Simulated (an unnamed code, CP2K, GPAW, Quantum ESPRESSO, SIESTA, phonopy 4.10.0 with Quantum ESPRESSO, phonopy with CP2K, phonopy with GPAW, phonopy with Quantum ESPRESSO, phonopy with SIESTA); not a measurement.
# TaSb (Pm-3m): zone-centre modes from displaced atoms

Is this structure of TaSb (Pm-3m) stable at the zone centre, and do the programs agree?

Main program and level: Quantum ESPRESSO 7.5; DFT LDA, plane waves, GBRV ultrasoft pseudopotentials (first level).

The structure was built from a prototype and need not be the compound's stable phase.

## (1) Starting point

The structure is cubic, space group Pm-3m (No. 221). Conventional cell: a = 3.522 Å, b = 3.522 Å, c = 3.522 Å, α = 90.00°, β = 90.00°, γ = 90.00°. Sb has 8 Ta at 3.05 Å nearest. Ta has 8 Sb at 3.05 Å nearest. Farther neighbours are not listed.

## (2) A first look

A cheap run with smearing and empty bands tells whether the crystal has a gap, which sets the smearing width and the k meshes later on.

This step: DFT LDA, scalar-relativistic, plane waves, PAW; PAW set soft_1 (unnamed code).

File input.yaml:

```yaml
crystal:
  lattice:
    - [3.52230651, 0.0, 0.0]
    - [0.0, 3.52230651, 0.0]
    - [0.0, 0.0, 3.52230651]
  atoms:
    - { symbol: Sb, position: [0.0, 0.0, 0.0] }
    - { symbol: Ta, position: [0.5, 0.5, 0.5] }
kpoints:
  mp_grid: { grid: [6, 6, 6] }
hamiltonian:
  xc: lda
  pseudopotentials: { kind: paw, paw: { folder: soft_1 }, xc_functional: pbe }
scf:
  occupations: { method: gaussian, width: 0.1 }
output:
  forces: true
  stress: true
  eigenvalues: true
```

Run with:

```
$ dft run input.yaml --threads 4 --pin off --max-ram 9216MiB --backend cpu --events-out ev --progress --plain --runs-dir out
```

Numbers of over 12 decimals in the logs are rounded to 6 here.

Output:

```text
Engine: dft, x86_64-unknown-linux-gnu
Pseudopotentials: kind: paw
Pseudopotential: Sb, paw, valence charge 15, recommended cutoff 420 eV (normal), soft_1/Sb.paw
Pseudopotential: Ta, paw, valence charge 13, recommended cutoff 420 eV (normal), soft_1/Ta.paw
Functional definition: SPW92
  exchange = slater_x
  correlation = pw_c
Crystal: 2 atoms, lattice volume = 43.700 Å³
Basis set: ecut = 420 eV, 847 PW (Γ)
Bands: 18, of which v1, the nominal top of the filled ones, is band 14 counted from 1 (13 counted from 0)
Symmetry: 48 space group operations
Space group: Pm-3m (ITA 221), of the structure as read, at distance tolerance 3.5e-5 Å
k-points: 20 of 216
Non-local potential: Sb, projectors of the file, l = 0: 2, l = 1: 2, l = 2: 2, l = 3: 1
Non-local potential: Ta, projectors of the file, l = 0: 3, l = 1: 2, l = 2: 2, l = 3: 1
[...]
E_ewald      = -2924.341782
  E_core_change = 0.817808  (= ΣΔE_core)
  E_smearing   = -0.003435  (= −TS)
  E_closure    = -0.000000  (closes the sum)
  Σ components = -16018.675111   (vs F -16018.675111, Δ=0.00e0)
--- Forces (eV/Å), atoms counted from 1 ---
  atom   1  Sb     0.00000000     0.00000000    -0.00000000
  atom   2  Ta     0.00000000    -0.00000000     0.00000000
  max |Σ_I F_I| component: 1.05e-29 eV/Å
--- Stress (GPa, compression-positive) ---
      -17.410745      -0.000000       0.000000
       -0.000000     -17.410745       0.000000
        0.000000       0.000000     -17.410745
  P = ⅓ Tr σ = -17.4107 GPa (-174.107 kbar)
--- Band table (eV; the first three rows and the last of 20) ---
  k-point 0: bands = [... 10 lower, 13.0152, 13.0152, 15.5272, 15.5272, 15.5272, 16.5344, 16.5344, 16.5344]
  k-point 1: bands = [... 10 lower, 11.9354, 13.1446, 14.6004, 14.6004, 15.0784, 16.5615, 17.7680, 17.7680]
  k-point 2: bands = [... 10 lower, 9.4913, 13.4349, 13.7373, 13.7373, 16.3686, 16.6167, 19.6352, 19.6352]
  k-point 19: bands = [... 10 lower, 10.1413, 10.1413, 10.1413, 17.2932, 17.2932, 17.2932, 18.0356, 18.0356]
[key lines of the parts left out:]
SCF converged after 6 iterations
Free energy (F): -16018.675111 eV
Fermi energy:    15.127461 eV
```

It took 0.59 s on 4 threads of Intel Xeon at 2.70GHz, shared host; peak memory 0.32 GiB.

Numbers from this step:

```
pressure          : -17.41 GPa
volume per atom   : 21.85 Å³
gap on the k-mesh : 0 eV
```

No gap opens on this mesh, so smearing is kept; the start stands at -17 GPa.

## (3) Relaxing the cell, Quantum ESPRESSO LDA

A level has its own equilibrium cell, which is sought here; levels that aren't relaxed below take the first one's cell. Plane waves with GBRV ultrasoft potentials: the basis doesn't move with the atoms and converges with the cutoff.

This step: DFT LDA, plane waves, GBRV ultrasoft pseudopotentials (Quantum ESPRESSO 7.5).

File relax.py:

```python
import os
import numpy as np
from ase.io import read, write
from ase.calculators.espresso import Espresso, EspressoProfile
from ase.constraints import FixSymmetry
from ase.optimize import BFGS
from ase.filters import FrechetCellFilter

def calculator(label):
    return Espresso(profile=EspressoProfile(command='mpirun -n 4 pw.x -nk 4', pseudo_dir=os.path.abspath('pseudo')), directory=label,
                    pseudopotentials={'Sb': 'Sb.upf', 'Ta': 'Ta.upf'}, kpts=(12, 12, 12),
                    input_data=dict(ecutwfc=54.0, ecutrho=324.0, occupations='smearing', smearing='fd', degauss=0.00735, conv_thr=1e-10,
                                    mixing_beta=0.7, electron_maxstep=200, tprnfor=True, tstress=True, disk_io='none'))

atoms = read('POSCAR')
atoms.set_constraint(FixSymmetry(atoms, symprec=1e-3))
atoms.calc = calculator('relax')
opt = BFGS(FrechetCellFilter(atoms), trajectory='relax.traj')
if not opt.run(fmax=0.002, steps=80):
    raise RuntimeError('relaxation not converged')
print('cell', atoms.cell.cellpar().round(4), 'volume per atom', round(atoms.get_volume() / len(atoms), 4))
```

File POSCAR:

```
Sb Ta
 1.0000000000000000
     3.5223065099999999    0.0000000000000000    0.0000000000000000
     0.0000000000000000    3.5223065099999999    0.0000000000000000
     0.0000000000000000    0.0000000000000000    3.5223065099999999
 Sb  Ta 
   1   1
Direct
  0.0000000000000000  0.0000000000000000  0.0000000000000000
  0.5000000000000000  0.5000000000000000  0.5000000000000000
```

Run with:

```
$ python relax.py
```

Output:

```text
[clock times left out]
Step          Energy          fmax
BFGS:    0    -4441.603806        2.404260
BFGS:    1    -4441.813673        1.665768
BFGS:    2    -4441.966888        0.436192
BFGS:    3    -4441.976338        0.053402
BFGS:    4    -4441.976456        0.001421
cell [ 3.3547  3.3547  3.3547 90.     90.     90.    ] volume per atom 18.8772
```

The steps of the relaxation:

| step | energy less that of the first step (eV) | volume (Å³) |
| --- | --- | --- |
| 1 | 0.0000 | 43.70 |
| 2 | -0.2099 | 41.51 |
| 3 | -0.3631 | 36.95 |
| 4 | -0.3725 | 37.85 |
| 5 | -0.3727 | 37.75 |

| conventional cell, symmetrised | before | after | change |
| --- | --- | --- | --- |
| a (Å) | 3.522 | 3.355 | -4.8 % |
| b (Å) | 3.522 | 3.355 | -4.8 % |
| c (Å) | 3.522 | 3.355 | -4.8 % |
| volume (Å³/atom) | 21.85 | 18.88 | -13.6 % |

Final coordinates:

```cif
data_structure
_symmetry_space_group_name_H-M 'P 1'
_symmetry_Int_Tables_number 1
_cell_length_a 3.3547
_cell_length_b 3.3547
_cell_length_c 3.3547
_cell_angle_alpha 90.000
_cell_angle_beta 90.000
_cell_angle_gamma 90.000
_cell_volume 37.75
loop_
_atom_site_label
_atom_site_type_symbol
_atom_site_fract_x
_atom_site_fract_y
_atom_site_fract_z
_atom_site_occupancy
Sb1 Sb 0.00000 0.00000 0.00000 1
Ta2 Ta 0.50000 0.50000 0.50000 1
```

Worked out from the results:

```
volume per atom : 18.88 Å³
```

The cutoff is raised for this step, since the stress converges more slowly than the forces and a low one would shrink the cell.

## (4) Displaced cells, Quantum ESPRESSO LDA (own cell)

At the zone centre all cells move alike, so single atoms of the unit cell are moved, by 0.03 Å along the few directions that symmetry leaves unlike.

File forces.py:

```python
import os
import numpy as np
from ase.io import read, write
from ase.calculators.espresso import Espresso, EspressoProfile
from glob import glob

def calculator(label):
    return Espresso(profile=EspressoProfile(command='mpirun -n 4 pw.x -nk 4', pseudo_dir=os.path.abspath('pseudo')), directory=label,
                    pseudopotentials={'Sb': 'Sb.upf', 'Ta': 'Ta.upf'}, kpts=(12, 12, 12),
                    input_data=dict(ecutwfc=40.0, ecutrho=240.0, occupations='smearing', smearing='fd', degauss=0.00735, conv_thr=1e-10,
                                    mixing_beta=0.7, electron_maxstep=200, tprnfor=True, tstress=False, disk_io='none'))

forces = []
for name in sorted(glob('POSCAR-*')):
    atoms = read(name, format='vasp')
    atoms.calc = calculator(name.replace('POSCAR', 'disp'))
    forces.append(atoms.get_forces())
    print(name, 'energy', round(atoms.get_potential_energy(), 6), 'eV  largest force', round(float(abs(forces[-1]).max()), 5), 'eV/A', flush=True)
np.save('forces.npy', np.array(forces))
```

File POSCAR:

```
Sb Ta
 1.0000000000000000
     3.3547180999999981    0.0000000000000000    0.0000000000000000
     0.0000000000000000    3.3547180999999981    0.0000000000000000
     0.0000000000000000    0.0000000000000000    3.3547180999999981
 Sb  Ta 
   1   1
Direct
  0.0000000000000000  0.0000000000000000  0.0000000000000000
  0.5000000000000000  0.5000000000000000  0.5000000000000000
```

File displace.py:

```python
import phonopy
from phonopy.interface.calculator import read_crystal_structure, write_supercells_with_displacements

cell, info = read_crystal_structure('POSCAR', interface_mode='vasp')
ph = phonopy.Phonopy(cell, supercell_matrix=[1, 1, 1], primitive_matrix='P')
ph.generate_displacements(distance=0.03)
write_supercells_with_displacements('vasp', ph.supercell, ph.supercells_with_displacements)
ph.save('phonopy_disp.yaml')
print(len(ph.supercells_with_displacements), 'displaced supercells of', len(ph.supercell), 'atoms')
```

Run with:

```
$ python displace.py
$ python forces.py
```

Output:

```text
POSCAR-001 energy -4441.91714 eV  largest force 0.19005 eV/A
POSCAR-002 energy -4441.917021 eV  largest force 0.1901 eV/A
```

The largest force component is 0.19 eV/Å. The forces are taken at 40 Ry, well under the cutoff of the relaxation, so they carry a larger basis error.

## (5) Force constants by phonopy, Quantum ESPRESSO LDA (own cell)

Forces over shifts give the constants, symmetry fills in the rest, and the drift of the forces is removed so that the acoustic modes vanish at Γ.

File phonons.py:

```python
import numpy as np
import phonopy

ph = phonopy.load('phonopy_disp.yaml', produce_fc=False, is_nac=False)
f = np.load('forces.npy')
ph.forces = f - f.mean(axis=1, keepdims=True)
ph.produce_force_constants()
ph.symmetrize_force_constants()
ph.run_qpoints([[0, 0, 0]])
print('THz', np.round(ph.qpoints.frequencies[0], 3))
ph.set_irreps([0, 0, 0], degeneracy_tolerance=0.05)
ph.show_irreps()
```

Run with:

```
$ python phonons.py
```

Output:

```text
THz [-0.     0.     0.     4.612  4.612  4.612]

-------------------------------
  Irreducible representations
-------------------------------
q-point: [0. 0. 0.]
Point group: m-3m
Point group at q-point: m-3m

Original rotation matrices:

     1         2         3         4         5         6
 --------  --------  --------  --------  --------  --------
  1  0  0  -1  0  0   0 -1  0   0  1  0  -1  0  0   1  0  0
  0  1  0   0 -1  0   1  0  0  -1  0  0   0 -1  0   0  1  0
  0  0  1   0  0 -1   0  0  1   0  0 -1   0  0  1   0  0 -1

     7         8         9        10        11        12
 --------  --------  --------  --------  --------  --------
  0  1  0   0 -1  0   1  0  0  -1  0  0   0 -1  0   0  1  0
 -1  0  0   1  0  0   0 -1  0   0  1  0  -1  0  0   1  0  0
  0  0  1   0  0 -1   0  0 -1   0  0  1   0  0 -1   0  0  1

    13        14        15        16        17        18
 --------  --------  --------  --------  --------  --------
 -1  0  0   1  0  0   0  1  0   0 -1  0   0  0  1   0  0 -1
  0  1  0   0 -1  0   1  0  0  -1  0  0   1  0  0  -1  0  0
  0  0 -1   0  0  1   0  0 -1   0  0  1   0  1  0   0 -1  0

    19        20        21        22        23        24
 --------  --------  --------  --------  --------  --------
  0  0  1   0  0 -1   0  0  1   0  0 -1   0  0  1   0  0 -1
  0 -1  0   0  1  0  -1  0  0   1  0  0   0  1  0   0 -1  0
  1  0  0  -1  0  0   0 -1  0   0  1  0  -1  0  0   1  0  0

    25        26        27        28        29        30
 --------  --------  --------  --------  --------  --------
  0  0 -1   0  0  1   0  0 -1   0  0  1   0  0 -1   0  0  1
  1  0  0  -1  0  0   0 -1  0   0  1  0  -1  0  0   1  0  0
  0 -1  0   0  1  0  -1  0  0   1  0  0   0  1  0   0 -1  0

    31        32        33        34        35        36
 --------  --------  --------  --------  --------  --------
  0  0 -1   0  0  1   0  1  0   0 -1  0   1  0  0  -1  0  0
[...]
37        38        39        40        41        42
 --------  --------  --------  --------  --------  --------
[...]
43        44        45        46        47        48
 --------  --------  --------  --------  --------  --------
[...]
Transformation matrix:

 1.000  0.000  0.000
 0.000  1.000  0.000
 0.000  0.000  1.000

Rotation matrices after transformation matrix:

     E         i        C4        S4       C4^2       sgh
 --------  --------  --------  --------  --------  --------
[...]
C4        S4       C4^2       sgh       C2        sgd
 --------  --------  --------  --------  --------  --------
[...]
C4^2       sgh       C2        sgd       C3        S6
 --------  --------  --------  --------  --------  --------
[...]
C2        sgd       C3        S6        C4        S4
 --------  --------  --------  --------  --------  --------
[...]
C3        S6        C2        sgd       C3        S6
 --------  --------  --------  --------  --------  --------
[...]
C4        S4        C3        S6        C4        S4
 --------  --------  --------  --------  --------  --------
[...]
0  1  0   0 -1  0   0  0  1   0  0 -1   0  0  1   0  0 -1
  1  0  0  -1  0  0   1  0  0  -1  0  0   0 -1  0   0  1  0

    C3        S6        C2        sgd       C3        S6
 --------  --------  --------  --------  --------  --------
  0 -1  0   0  1  0  -1  0  0   1  0  0   0 -1  0   0  1  0
  0  0  1   0  0 -1   0  0  1   0  0 -1   0  0 -1   0  0  1
 -1  0  0   1  0  0   0  1  0   0 -1  0   1  0  0  -1  0  0

    C2        sgd       C3        S6        C4        S4
 --------  --------  --------  --------  --------  --------
 -1  0  0   1  0  0   0  1  0   0 -1  0   1  0  0  -1  0  0
  0  0 -1   0  0  1   0  0 -1   0  0  1   0  0 -1   0  0  1
  0 -1  0   0  1  0  -1  0  0   1  0  0   0  1  0   0 -1  0

Character table:

  1 (  -0.000): T1u
    ( 3,   0.0) ( 3, 180.0) ( 1,   0.0) ( 1, 180.0) ( 1, 180.0) ( 1,   0.0)
    ( 1,   0.0) ( 1, 180.0) ( 1, 180.0) ( 1,   0.0) ( 1, 180.0) ( 1,   0.0)
    ( 1, 180.0) ( 1,   0.0) ( 1, 180.0) ( 1,   0.0) ( 0,   0.0) ( 0,   0.0)
    ( 1, 180.0) ( 1,   0.0) ( 0,   0.0) ( 0,   0.0) ( 1,   0.0) ( 1, 180.0)
    ( 0,   0.0) ( 0,   0.0) ( 1, 180.0) ( 1,   0.0) ( 0,   0.0) ( 0,   0.0)
    ( 1,   0.0) ( 1, 180.0) ( 0,   0.0) ( 0,   0.0) ( 1,   0.0) ( 1, 180.0)
    ( 0,   0.0) ( 0,   0.0) ( 1, 180.0) ( 1,   0.0) ( 0,   0.0) ( 0,   0.0)
    ( 1, 180.0) ( 1,   0.0) ( 0,   0.0) ( 0,   0.0) ( 1,   0.0) ( 1, 180.0)

  4 (   4.612): T1u
    ( 3,   0.0) ( 3, 180.0) ( 1,   0.0) ( 1, 180.0) ( 1, 180.0) ( 1,   0.0)
    ( 1,   0.0) ( 1, 180.0) ( 1, 180.0) ( 1,   0.0) ( 1, 180.0) ( 1,   0.0)
    ( 1, 180.0) ( 1,   0.0) ( 1, 180.0) ( 1,   0.0) ( 0,   0.0) ( 0,   0.0)
    ( 1, 180.0) ( 1,   0.0) ( 0,   0.0) ( 0,   0.0) ( 1,   0.0) ( 1, 180.0)
    ( 0,   0.0) ( 0,   0.0) ( 1, 180.0) ( 1,   0.0) ( 0,   0.0) ( 0,   0.0)
    ( 1,   0.0) ( 1, 180.0) ( 0,   0.0) ( 0,   0.0) ( 1,   0.0) ( 1, 180.0)
    ( 0,   0.0) ( 0,   0.0) ( 1, 180.0) ( 1,   0.0) ( 0,   0.0) ( 0,   0.0)
    ( 1, 180.0) ( 1,   0.0) ( 0,   0.0) ( 0,   0.0) ( 1,   0.0) ( 1, 180.0)
```

Numbers from this step:

```
highest optical zone-centre mode (no LO-TO term) : 153.9 cm⁻¹
lowest optical zone-centre mode                  : 153.9 cm⁻¹
```

No LO-TO term; unit eigenvectors of the mass-weighted matrix. The modes at Γ (shares of kinetic energy by element, %):

| mode | frequency (cm⁻¹) | symmetry | Sb % | Ta % |
| --- | --- | --- | --- | --- |
| 1 | 0.0 | T1u | 40 | 60 |
| 2 | 0.0 | T1u | 40 | 60 |
| 3 | 0.0 | T1u | 40 | 60 |
| 4 | 153.9 | T1u | 60 | 40 |
| 5 | 153.9 | T1u | 60 | 40 |
| 6 | 153.9 | T1u | 60 | 40 |

Displacements in mode 6 (153.9 cm⁻¹), the largest set to 1:
```
Sb1  0.00  0.00  1.00
Ta2  0.00  0.00 -0.67
```

The lowest optical mode at Γ lies at 154 cm⁻¹.

## (6) The level's own cell, GPAW LDA

A level has its own equilibrium cell, which is sought here; levels that aren't relaxed below take the first one's cell. Plane waves don't move with the atoms and converge with the cutoff; the PAW setups add fixed atomic parts.

This step: DFT LDA, scalar-relativistic, plane waves, GPAW PAW setups (GPAW 26.7.0).

File relax.py:

```python
import os
import numpy as np
from ase.io import read, write
from gpaw import GPAW, PW, FermiDirac
from ase.constraints import FixSymmetry
from ase.optimize import BFGS
from ase.filters import FrechetCellFilter

def calculator(label):
    return GPAW(mode=PW(650), xc='LDA', kpts={'size': (12, 12, 12), 'gamma': True}, occupations=FermiDirac(0.1),
                convergence={'forces': 1e-4, 'density': 1e-7}, maxiter=200, txt=label + '.txt')

atoms = read('POSCAR')
atoms.set_constraint(FixSymmetry(atoms, symprec=1e-3))
atoms.calc = calculator('relax')
opt = BFGS(FrechetCellFilter(atoms), trajectory='relax.traj')
if not opt.run(fmax=0.002, steps=80):
    raise RuntimeError('relaxation not converged')
print('cell', atoms.cell.cellpar().round(4), 'volume per atom', round(atoms.get_volume() / len(atoms), 4))
```

POSCAR is that of step 4.

Run with:

```
$ mpirun -n 4 gpaw python relax.py
```

Output:

```text
[clock times left out]
Step          Energy          fmax
BFGS:    0      -15.949954        0.119410
BFGS:    1      -15.950432        0.069672
BFGS:    2      -15.950672        0.000520
cell [ 3.3479  3.3479  3.3479 90.     90.     90.    ] volume per atom 18.7616
cell [ 3.3479  3.3479  3.3479 90.     90.     90.    ] volume per atom 18.7616
cell [ 3.3479  3.3479  3.3479 90.     90.     90.    ] volume per atom 18.7616
cell [ 3.3479  3.3479  3.3479 90.     90.     90.    ] volume per atom 18.7616
```

Relaxation path:

| step | energy less that of the first step (eV) | volume (Å³) |
| --- | --- | --- |
| 1 | 0.0000 | 37.75 |
| 2 | -0.0005 | 37.66 |
| 3 | -0.0007 | 37.52 |

| conventional cell, symmetrised | before | after | change |
| --- | --- | --- | --- |
| a (Å) | 3.355 | 3.348 | -0.2 % |
| b (Å) | 3.355 | 3.348 | -0.2 % |
| c (Å) | 3.355 | 3.348 | -0.2 % |
| volume (Å³/atom) | 18.88 | 18.76 | -0.6 % |

Final coordinates:

```
CELL_PARAMETERS angstrom
3.34786 0.00000 0.00000
0.00000 3.34786 0.00000
0.00000 0.00000 3.34786
ATOMIC_POSITIONS crystal
Sb 0.00000 0.00000 0.00000
Ta 0.50000 0.50000 0.50000
```

Worked out from the results:

```yaml
volume_per_atom: 18.76 Å³
```

Its volume is 0.6 % below that of the first level. The cutoff is raised for this step, since the stress converges more slowly than the forces and a low one would shrink the cell.

## (7) Forces on displaced atoms, GPAW LDA (own cell)

File forces.py:

```python
import os
import numpy as np
from ase.io import read, write
from gpaw import GPAW, PW, FermiDirac
from glob import glob
from ase.parallel import parprint, world

def calculator(label):
    return GPAW(mode=PW(500), xc='LDA', kpts={'size': (12, 12, 12), 'gamma': True}, occupations=FermiDirac(0.1),
                convergence={'forces': 1e-4, 'density': 1e-7}, maxiter=200, txt=label + '.txt')

forces = []
for name in sorted(glob('POSCAR-*')):
    atoms = read(name, format='vasp')
    atoms.calc = calculator(name.replace('POSCAR', 'disp'))
    forces.append(atoms.get_forces())
    parprint(name, 'energy', round(atoms.get_potential_energy(), 6), 'eV  largest force', round(float(abs(forces[-1]).max()), 5), 'eV/A', flush=True)
if world.rank == 0:
    np.save('forces.npy', np.array(forces))
```

File POSCAR:

```
Sb Ta
 1.0000000000000000
     3.3478557000000002    0.0000000000000000    0.0000000000000000
     0.0000000000000000    3.3478557000000002    0.0000000000000000
     0.0000000000000000    0.0000000000000000    3.3478557000000002
 Sb  Ta 
   1   1
Direct
  0.0000000000000000  0.0000000000000000  0.0000000000000000
  0.5000000000000000  0.5000000000000000  0.5000000000000000
```

displace.py is that of step 4.

Run with:

```
$ python displace.py
$ mpirun -n 4 gpaw python forces.py
```

Output:

```text
POSCAR-001 energy -15.915009 eV  largest force 0.18935 eV/A
POSCAR-002 energy -15.91501 eV  largest force 0.18934 eV/A
```

Worked out from the results:

* net force left over, by displaced cell: 1.00e-5, 0 eV/Å

The largest force component is 0.19 eV/Å.

(Part 1 of 3 ends here.)

[Host names and launcher messages were left out of these logs when they were recorded.]

[Logs are printed without paths, hosts, clocks, repeated set-up lines and the standing remarks that a program may print on its own settings, such as how far it seeks lower states.]

[Hosts, paths, dates, database ids (printed as entryN), source tags and the programs' standing remarks are cut or masked in the printed files.]
